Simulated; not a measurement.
# Quasiparticle gap of PtSSe/PtSSe (1T bilayer), part 2 of 2

Wanted: the fundamental gap of PtSSe/PtSSe (1T bilayer) with a many-body correction, and what it costs.

PBEsol, then G0W0 on it, plane waves, PAW. Known limits of the many-body steps: not at the basis limit; coarse mesh for a sheet; no spin polarisation; d states lean on the start; no spin-orbit coupling.

So far. Step 3 (The PBEsol band structure): The gap is indirect, with the least direct gap 0.22 eV higher.

### Step 4. G0W0 on the 6×6×1 mesh

Now the one-shot GW correction: screening in the RPA, then the self-energy of the levels asked for. This step takes PAW set soft_1 files.

This step: G0W0 on PBEsol, plane waves, PAW; PAW set soft_1.

Contents of input.yaml:

```yaml
crystal:
  lattice:
    - [3.5881508399, 0.0, 0.0]
    - [-1.7940754199, 3.10742978, 0.0]
    - [0.0, 0.0, 40.0]
  atoms:
    - { symbol: Pt, position: [0.0, 0.0, 0.4286556576] }
    - { symbol: S, position: [0.3333333333, 0.6666666667, 0.4586162139] }
    - { symbol: Se, position: [0.6666666667, 0.3333333333, 0.3951504528] }
    - { symbol: Pt, position: [0.6666666667, 0.3333333333, 0.5713443424] }
    - { symbol: S, position: [0.3333333333, 0.6666666667, 0.5413837861] }
    - { symbol: Se, position: [0.0, 0.0, 0.6048495472] }
  periodic: [true, true, false]
kpoints:
  mp_grid: { grid: [6, 6, 1] }
hamiltonian:
  xc: pbesol
  pseudopotentials: { kind: paw, paw: { folder: soft_1 }, xc_functional: pbe }
scf:
  occupations: { method: fixed }
  convergence: { dr2_threshold: 1.0e-10 }
gw:
  n_empty_bands: 657
  ecut_chi: 75.0
  qp_bands: [v2, c2]
  qp_kpoints: band_edges
  screening: { model: contour_deformation }
```

On the command line:

```
$ dft run input.yaml --threads 8 --pin off --max-ram 17510MiB --backend cpu --events-out ev --progress --plain --runs-dir out
```

Numbers of over 12 decimals in the logs are rounded to 6 here.

Output:

```text
[...]
Crystal: 6 atoms, lattice volume = 445.997 Å³
Basis set: ecut = 420 eV, 8575 PW (Γ)
Bands: 48, of which v1, the nominal top of the filled ones, is band 40 counted from 1 (39 counted from 0)
Symmetry: 12 space group operations
[...]
k-points: 7 of 36
[...]
SCF iter   1: F=—  HF=-37393.372541 eV  |F-HF|=—  |Δ(HF+E_count)|=         —  Δρ=4.61e-2  dr2=1.10e1  ethr=3.10e-3  ⟨swp⟩=7.4  Hψ=1485  notcnv=0  defer=37
[...]
SCF iter  14: F=-37391.158935 eV  HF=-37391.158935 eV  |F-HF|=4.66e-10  |Δ(HF+E_count)|=  1.38e-10  Δρ=3.84e-8  dr2=2.42e-11  ethr=1.00e-12  ⟨swp⟩=22.4  Hψ=1942  notcnv=0
SCF 1 converged in 14 iterations: F = -37391.158935 eV  dr2 = 2.42e-11
[...]
G₀W₀ screening: q 1/7
[... further progress lines ...]
SCF converged after 14 iterations
Free energy (F): -37391.158935 eV
[...]
Internal energy: -37391.158935 eV  (E = F + TS)
E sigma→0 (E₀):  -37391.158935 eV
Fermi energy:    -5.074489 eV
[...]
--- Band table (eV; the first three rows and the last of 7) ---
  k-point 0: bands = [... 36 lower, -5.8008, -5.7193, -5.7193, -5.5889, -2.4890, -2.4890, -2.3725, -2.3725, ... 4 higher]
  k-point 1: bands = [... 36 lower, -5.9250, -5.8030, -5.7279, -5.0745, -3.8902, -3.6824, -2.8565, -2.7404, ... 4 higher]
  k-point 2: bands = [... 36 lower, -6.5453, -6.4864, -6.4387, -5.8944, -3.8209, -3.4044, -2.9204, -2.7881, ... 4 higher]
  k-point 6: bands = [... 36 lower, -6.6778, -6.6778, -6.6502, -6.1308, -4.0823, -3.7738, -3.4372, -3.4372, ... 4 higher]
  ° read free of the cell's end (the report's vacuum.weakly_bound_levels)
--- G₀W₀: contour deformation, 7 samples at zero and on the imaginary axis and 1 off it, 36 q-points, 657 empty bands' worth ---
  eigenvalues of the whole cell's RPA ε∞ on this k-mesh (on a slab, of 1 + 4πα/V) = 1.2392, 5.6311, 5.6311; static W/v taken at q = 0 is 0.348915
  bands read: the sum over 697 bands ends inside a degenerate multiplet in 1 slot, whose members it reads at an even weight; the widest, k=0: bands 697 to 698 (counted from 1) at 1/2 each
  gw.qp_kpoints: band_edges: 6 of 7 stored k-points solved, in 1 pass; an edge of the gap read off the rows below is read off those points alone
    valence top: of the k-points left out ik 3 came nearest to being solved in a further pass, in band 40 (counted from 1, as in the quasiparticle table): it holds the edge there only if its correction is more favourable than any solved in that band by at least 1.671 eV; those differ by 0.028 eV
    conduction bottom: of the k-points left out ik 3 came nearest to being solved in a further pass, in band 41 (counted from 1, as in the quasiparticle table): it holds the edge there only if its correction is more favourable than any solved in that band by at least 1.008 eV; those differ by 0.044 eV
    ik  band        ε_KS         Σx   Σc(E_QP)       V_xc       Z   E_QP_lin       E_QP  E_QP is
     0    39     -5.7193   -18.1509     1.4667   -16.4989  0.7147    -5.9060    -5.9047  root
     0    40     -5.5889   -18.9174     1.8615   -16.8883  0.6999    -5.7577    -5.7565  root
     0    41     -2.4890   -16.8192    -3.2384   -20.6213  0.6839    -1.9047    -1.9253  root
     0    42     -2.4890   -16.8192    -3.2384   -20.6213  0.6839    -1.9047    -1.9253  root
     1    39     -5.7279   -20.0342     1.8671   -17.9795  0.7157    -5.9169    -5.9155  root
     1    40     -5.0745   -20.3705     1.8294   -18.3820  0.7117    -5.2345    -5.2336  root
     1    41     -3.8902   -16.0650    -2.6892   -19.2735  0.7267    -3.3597    -3.3709  root
     1    42     -3.6824   -16.2816    -2.8339   -19.6688  0.7206    -3.1142    -3.1291  root
     2    39     -6.4387   -21.9012     2.8188   -18.8413  0.6910    -6.6832    -6.6798  root
     2    40     -5.8944   -21.4207     2.3145   -18.9234  0.7016    -6.0786    -6.0772  root
     2    41     -3.8209   -16.6295    -2.8631   -20.0295  0.7228    -3.2717    -3.2841  root
     2    42     -3.4044   -16.4693    -2.9622   -19.9645  0.7083    -2.8526    -2.8715  root
     4    39     -5.8910   -20.8245     2.2699   -18.3277  0.7059    -6.1204    -6.1179  root
     4    40     -5.2873   -20.6666     1.9453   -18.5522  0.7128    -5.4574    -5.4564  root
     4    41     -3.8300   -15.4088    -2.9282   -18.8758  0.7221    -3.2784    -3.2912  root
     4    42     -3.8190   -15.2756    -2.9716   -18.7701  0.7231    -3.2841    -3.2961  root
     5    39     -6.3445   -23.2291     2.9373   -20.0700  0.6994    -6.5689    -6.5663  root
     5    40     -5.9892   -22.7865     2.6478   -19.9514  0.7024    -6.1779    -6.1765  root
     5    41     -3.8277   -15.9247    -2.9136   -19.3662  0.7200    -3.2874    -3.2998  root
     5    42     -3.6413   -15.7761    -3.0117   -19.3262  0.7147    -3.0883    -3.1030  root
     6    39     -6.6502   -26.0274     3.7354   -22.0841  0.6844    -6.8611    -6.8581  root
     6    40     -6.1308   -25.1331     3.2026   -21.7567  0.6984    -6.3063    -6.3047  root
     6    41     -4.0823   -16.3550    -2.9855   -19.8939  0.7204    -3.5157    -3.5290  root
     6    42     -3.7738   -15.5172    -3.0864   -19.1401  0.7118    -3.2223    -3.2373  root
```

Run time: 5.1 min. Hardware: 8 threads of Arm Neoverse V1, shared host; peak memory 8.9 GiB.

Numbers from this step:

| Quantity | Value |
| --- | --- |
| bands summed | 697 |
| plane waves in the screening matrix | 711 |
| q-points in the mesh | 36 |
| G0W0 gap on the mesh | 1.705 eV |
| k of the valence top | 0, 0.1667, 0 |
| k of the conduction bottom | 0.3333, 0.3333, 0 |
| starting gap on the mesh | 0.9921 eV |
| Z at the valence top | 0.7117 |
| Z at the conduction bottom | 0.7204 |
| least direct G0W0 gap on the computed points | 1.863 eV |

The gap on the mesh goes from 0.99 eV to 1.70 eV, a correction of +0.71 eV. Between the two edge states, bare exchange in place of the xc potential would open the gap by 5.53 eV, and correlation takes back 4.81 eV. The start differs from the 0.79 eV found before because this mesh misses an edge.

Limits: finite bands, cutoff and mesh; coarse mesh for a sheet; no spin polarisation; d states lean on the start; no spin-orbit coupling. v1 is the top filled band, c1 the lowest empty one. The levels before and after the correction (eV, zero at the valence-band top of each column):

|  | conduction bottom | valence top |
| --- | --- | --- |
| Kohn-Sham | 0.99 | 0.00 |
| G0W0 | 1.70 | 0.00 |

|  | level | occupation | energy (eV) |
| --- | --- | --- | --- |
| Kohn-Sham | (0 0.167 0) v2 | 2 | -0.653 |
| Kohn-Sham | (0 0.167 0) v1 | 2 | 0.000 |
| Kohn-Sham | (0 0.167 0) c1 | 0 | 1.184 |
| Kohn-Sham | (0 0.167 0) c2 | 0 | 1.392 |
| Kohn-Sham | (0.333 0.333 0) v2 | 2 | -1.576 |
| Kohn-Sham | (0.333 0.333 0) v1 | 2 | -1.056 |
| Kohn-Sham | (0.333 0.333 0) c1 | 0 | 0.992 |
| Kohn-Sham | (0.333 0.333 0) c2 | 0 | 1.301 |
| G0W0 | (0 0.167 0) v2 | 2 | -0.682 |
| G0W0 | (0 0.167 0) v1 | 2 | 0.000 |
| G0W0 | (0 0.167 0) c1 | 0 | 1.863 |
| G0W0 | (0 0.167 0) c2 | 0 | 2.105 |
| G0W0 | (0.333 0.333 0) v2 | 2 | -1.624 |
| G0W0 | (0.333 0.333 0) v1 | 2 | -1.071 |
| G0W0 | (0.333 0.333 0) c1 | 0 | 1.705 |
| G0W0 | (0.333 0.333 0) c2 | 0 | 1.996 |

How the two edges are built up, in eV (the quasiparticle level is the starting level plus Σx plus Σc less Vxc):

| run | edge | start | Σx | Σc | Vxc | Z | QP |
| --- | --- | --- | --- | --- | --- | --- | --- |
| G0W0 | valence top | -5.07 | -20.37 | 1.83 | -18.38 | 0.71 | -5.23 |
| G0W0 | conduction bottom | -4.08 | -16.36 | -2.99 | -19.89 | 0.72 | -3.53 |

### Step 5. What spin-orbit coupling does to the gap

Spin-orbit coupling can split or shift the edges; a non-collinear run measures by how much.

This step: DFT, PBEsol with spin-orbit coupling, plane waves, PAW; PAW set soft_1.

Edit input.yaml of step 4 so:

```diff
@@ -15,13 +15,23 @@
   mp_grid: { grid: [6, 6, 1] }
+  band_path:
+    path:
+      - [0.0, 0.0, 0.0]
+      - [0.5, 0.0, 0.0]
+      - [0.3333333333, 0.3333333333, 0.0]
+      - [0.1, 0.1, 0.0]
+      - [0.25, 0.0, 0.0]
+      - [0.2, 0.0, 0.0]
+    npoints: 1
 hamiltonian:
   xc: pbesol
-  pseudopotentials: { kind: paw, paw: { folder: soft_1 }, xc_functional: pbe }
+  pseudopotentials: { kind: paw_fr, paw: { folder: soft_1 }, xc_functional: pbe }
 scf:
-  occupations: { method: fixed }
-  convergence: { dr2_threshold: 1.0e-10 }
-gw:
-  n_empty_bands: 657
-  ecut_chi: 75.0
-  qp_bands: [v2, c2]
-  qp_kpoints: band_edges
-  screening: { model: contour_deformation }
+  occupations: { method: fermi_dirac, width: 0.02 }
+  n_extra_bands: 12
+magnetization:
+  noncollinear: true
+  spin_orbit: true
+output:
+  eigenvalues: true
+  forces: true
+  stress: true
```

Output:

```text
[...]
non-collinear run that drives no moment, with spin-orbit: no starting moment large enough to seed its density (crystal.atoms[].spin), no starting occupations that ask for one, no magnetisation constraint and no magnetic field, so the semilocal B_xc is pinned to zero
Crystal: 6 atoms, lattice volume = 445.997 Å³
Basis set: ecut = 420 eV, 8575 PW (Γ), exchange–correlation on 48×48×540 points (8 copies of the dense FFT grid, shifted against one another)
Bands: 92, of which v1, the nominal top of the filled ones, is band 80 counted from 1 (79 counted from 0)
Symmetry: 12 space group operations + 12 with time reversal
[...]
k-points: 7 of 36
Projection manifold: j_resolved (fully-relativistic pseudo-atomic orbitals)
[...]
SCF iter   1: F=—  HF=-37461.960259 eV  |F-HF|=—  |Δ(HF+E_count)|=         —  Δρ=4.79e-2  dr2=1.24e1  dr2_m=0.00e0 (ungated)  ethr=3.10e-3  |M|=0.00e0 ∫|m|=0.00e0 μB  |m|>n=0.0e0 m-floor=0.0e0 τ_xc=0.0e0  β_m=0.30  ⟨swp⟩=19.0  Hψ=2617  notcnv=0
[...]
spin=Noncollinear: Resta preconditioning applied to the charge; magnetization (m_x, m_y, m_z) channels mix plain (no charge-response kernel on spin).
SCF iter   2: F=—  HF=-37459.631253 eV  |F-HF|=—  |Δ(HF+E_count)|=    2.33e0  Δρ=1.72e-2  dr2=5.40e-1  dr2_m=0.00e0 (ungated)  ethr=3.10e-3  |M|=0.00e0 ∫|m|=0.00e0 μB  |m|>n=0.0e0 m-floor=0.0e0 τ_xc=0.0e0  β_m=0.32  ⟨swp⟩=4.0  Hψ=753  notcnv=0  defer=28
[...]
SCF iter  11: F=-37459.491451 eV  HF=-37459.491451 eV  |F-HF|=4.31e-9  |Δ(HF+E_count)|=   9.76e-9  Δρ=1.41e-6  dr2=1.16e-8  dr2_m=0.00e0 (ungated)  ethr=1.25e-10  |M|=0.00e0 ∫|m|=0.00e0 μB  |m|>n=0.0e0 m-floor=0.0e0 τ_xc=0.0e0  ⟨swp⟩=21.4  Hψ=1848  notcnv=0
SCF 1 converged in 11 iterations: F = -37459.491451 eV  dr2 = 1.16e-8
[...]
SCF converged after 11 iterations
Magnetization: |M| = 0.0000 μB,  M = (+0.0000, +0.0000, +0.0000) μB
Absolute magnetization: 0.0000 μB (∫|m|)
  site 0: m = (+0.0000, +0.0000, +0.0000) μB, |m| = 0.0000 μB  (R = 0.99 Å)
  site 1: m = (+0.0000, +0.0000, +0.0000) μB, |m| = 0.0000 μB  (R = 0.99 Å)
  site 2: m = (+0.0000, +0.0000, +0.0000) μB, |m| = 0.0000 μB  (R = 1.02 Å)
  site 3: m = (+0.0000, +0.0000, +0.0000) μB, |m| = 0.0000 μB  (R = 0.99 Å)
  site 4: m = (+0.0000, +0.0000, +0.0000) μB, |m| = 0.0000 μB  (R = 0.99 Å)
  site 5: m = (+0.0000, +0.0000, +0.0000) μB, |m| = 0.0000 μB  (R = 1.02 Å)
Free energy (F): -37459.491451 eV
[...]
Internal energy: -37459.491451 eV  (E = F + TS)
E sigma→0 (E₀):  -37459.491451 eV
Fermi energy:    -4.548926 eV
[...]
--- Forces (eV/Å), atoms counted from 1 ---
  atom   1  Pt     0.00000000     0.00000000    -0.07275564
  atom   2  S      0.00000000     0.00000000    -0.02924966
  atom   3  Se    -0.00000000     0.00000000    -0.08000041
  atom   4  Pt    -0.00000000    -0.00000000     0.07275564
  atom   5  S     -0.00000000    -0.00000000     0.02924966
  atom   6  Se     0.00000000    -0.00000000     0.08000041
  max |Σ_I F_I| component: 1.39e-17 eV/Å
--- 2D stress c σ (N/m, compression-positive) ---
        2.441437      -0.000000       0.000000
       -0.000000       2.441437       0.000000
        0.000000       0.000000       0.000000
  P = ½ c Tr σ = 2.4414 N/m
--- Band table (eV; the first three rows and the last of 7) ---
  k-point 0: bands = [... 76 lower, -5.5734, -5.5734, -5.5724, -5.5724, -2.5532, -2.5532, -2.4461, -2.4461, ... 8 higher]
  k-point 1: bands = [... 76 lower, -5.6547, -5.6547, -5.0635, -5.0635, -3.8769, -3.8769, -3.6759, -3.6759, ... 8 higher]
  k-point 2: bands = [... 76 lower, -6.2508, -6.2508, -5.8278, -5.8278, -3.7957, -3.7957, -3.3937, -3.3937, ... 8 higher]
  k-point 6: bands = [... 76 lower, -6.5845, -6.5845, -6.0993, -6.0993, -4.0563, -4.0563, -3.7695, -3.7695, ... 8 higher]
```

It took 24 s on 8 threads; peak memory 3.3 GiB.

Numbers from this step:

* gap: 0.8165 eV
* valence top at: k = (0.100, 0.100, 0.000)
* conduction bottom at: k = (0.250, 0.000, 0.000)
* least direct gap: 1.012 eV
* cell height: 40 Å
* thickness between outer atoms: 8.388 Å
* ionisation potential (top face): 5.033 eV
* electron affinity (top face): 4.216 eV

The gap stands +0.02 eV against PBEsol.

With spin-orbit coupling the PBEsol gap goes from 0.792 eV to 0.817 eV, a change of +0.025 eV, read at the same corners and edge points and on the mesh. Added to the G0W0 gap, 1.705 eV, it gives 1.729 eV.

### Step 6. Results

| Property | Result |
| --- | --- |
| PBEsol gap | 0.79 eV, indirect |
| G0W0 gap on the mesh | 1.70 eV, from k = (0.000, 0.167, 0.000) to k = (0.333, 0.333, 0.000) |
| with the spin-orbit change | 1.73 eV |
| GW settings | 6×6×1 mesh, 657 empty bands, screening to 75 eV, PAW set soft_1 files |
| known limits | not at the basis limit; coarse mesh for a sheet; no spin polarisation; d states lean on the start |

**Reading.** The starting gap on the GW mesh lies 0.20 eV above that of the first step, which used other files or more points, so the gap over the zone is lower by roughly that much. G0W0 changes the gap by +0.71 eV, from 0.99 eV to 1.70 eV on the mesh: the valence edge shifts by −0.16 eV and the conduction edge by +0.55 eV on the run's own scale; in a sheet such absolute shifts are far from their band limit. Z is 0.71 and 0.72 at the edges, as usual for well-defined quasiparticles. The GW step took 5.1 min, about 64 times the 4.7 s of the PBEsol step. The run is at finite bands, cutoff and mesh; with a second rung (305 bands and 41 eV gave 1.63 eV, 697 bands and 75 eV 1.70 eV), a line in one over the bands estimates the limit at 1.76 eV on this mesh. The mesh in the plane is coarse for a sheet; gap and any exciton binding can still move on denser ones. The runs have no spin polarisation. For a closed low-spin shell that is the natural state; where a d or f shell is open it is a constraint, and the gap is then not the crystal's own. With d states at the gap, one-shot GW leans hard on its start.

[Paths, hosts, dates, memory and timing lines, banners, echoed tables and standing remarks are left out of the program output.]

[Logs are printed without paths, hosts, clocks, repeated set-up lines and the standing remarks that a program may print on its own settings, such as how far it seeks lower states.]

[Runs of the session that timed out or met a known fault of the program may be left out.]

[Cells called generated may have been cut or substituted from an entry of the Crystallography Open Database or the Materials Project.]

[Hosts, paths, dates, database ids (printed as entryN), source tags and the programs' standing remarks are cut or masked in the printed files.]
